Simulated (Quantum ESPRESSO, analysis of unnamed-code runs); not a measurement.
# Calculated records

**Vibrations at NVH in C (Fd-3m) from displaced atoms (Quantum ESPRESSO)**

The cell holds 64 atoms: 62 C, 1 N and 1 H. Its edges and angles: a = 7.142 Å, b = 7.142 Å, c = 7.142 Å, α = 90.0°, β = 90.0°, γ = 90.0°. It derives from C. Nearest the centre at fractional (0.500, 0.500, 0.500): H64 at 0.60 Å, C23 at 1.66 Å, C60 at 1.68 Å, C38 at 1.68 Å, N16 at 1.70 Å, C57 at 2.46 Å, C34 at 2.47 Å, C59 at 2.52 Å.

| Property | Result |
| --- | --- |
| method | Quantum ESPRESSO plane-wave DFT, PBE, GBRV 1.5 PBE potentials; relaxation of all atoms of a defect supercell at fixed charge in a uniform background (and 2 further levels or steps) |
| program | Quantum ESPRESSO 7.5 and analysis of the unnamed code runs 0.2.0 |
| settings of one run | cutoff 612.256 eV, 135 bands, valence C: 4.0, H: 1.0, N: 5.0 e, potential kinds C: us, H: us, N: us |
| cost | 31 runs, 6.1 min in all on 4 MPI ranks of Arm Neoverse V1, shared host (the runs of this entry) |
| notes | Limits: harmonic modes at zero temperature, one cell at the zone centre, and PBE’s own bond lengths, which move frequencies by a few per cent; hydrogen in a bridge or a short hydrogen bond is strongly anharmonic, and modes on the outer displaced atoms depend on the cut. |
| atoms displaced | 5 |
| highest modes | 3308, 1381, 1283, 1088 cm⁻¹ |
| highest mode lies on | H64, share 0.93 |

The highest mode lies at 3308 cm⁻¹, with a share of 0.93 on H64. In the relaxed cell the nearest neighbours of H64 are C23 at 1.07 Å, N16 at 1.95 Å and C38 at 1.98 Å.

[Hosts, paths, dates, database ids (printed as entryN), source tags and the programs' standing remarks are cut or masked in the printed files.]
